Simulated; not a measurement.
# Calculated records

## A hypothetical structure for Mo3SeS2

Symmetry: R-3m, No. 166, trigonal system. Conventional cell: a = 3.941 Å, b = 3.941 Å, c = 21.874 Å, α = 90.00°, β = 90.00°, γ = 120.00°. Nearest to Mo lie 3 Se at 2.53 Å and 1 Mo at 2.54 Å and 3 S at 2.65 Å. Nearest to Mo lie 2 Mo at 2.54 Å and 6 S at 2.56 Å. Nearest to Se lie 6 Mo at 2.53 Å. Nearest to S lie 6 Mo at 2.56 to 2.65 Å. Farther neighbours and most contacts between anions are not listed.

| Quantity | Value |
| --- | --- |
| method | DFT, r2SCAN, plane-wave PAW, files of the set soft_1, scalar-relativistic, no spin, cell and ions relaxed at zero pressure; PAW set soft_1 (and 1 further level or step) |
| program | unnamed code |
| settings of one run | cutoff 500 eV, 8×8×8 k-mesh, Fermi-Dirac occupations, smearing width 0.05 eV, PAW set soft 1 |
| cost | 2 runs, 1.9 min in all on 4 threads of Arm Neoverse V2, shared host (the runs of this entry) |
| notes | Bands cross the Fermi level, so it is a metal or semimetal at this level. The runs have no spin, and magnetism wasn’t tested. |
| space group, relaxed | R-3m |
| conventional cell | a = 3.941, b = 3.941, c = 21.874 Å; α = 90.0°, β = 90.0°, γ = 120.0° |
| volume per atom | 16.34 Å³ (guess 18.73) |

Mo3SeS2 relaxes to R-3m with a = 3.941, b = 3.941 and c = 21.874 Å. The guessed volume was 15 % too large.

[Hosts, paths, dates, database ids (printed as entryN), source tags and the programs' standing remarks are cut or masked in the printed files.]
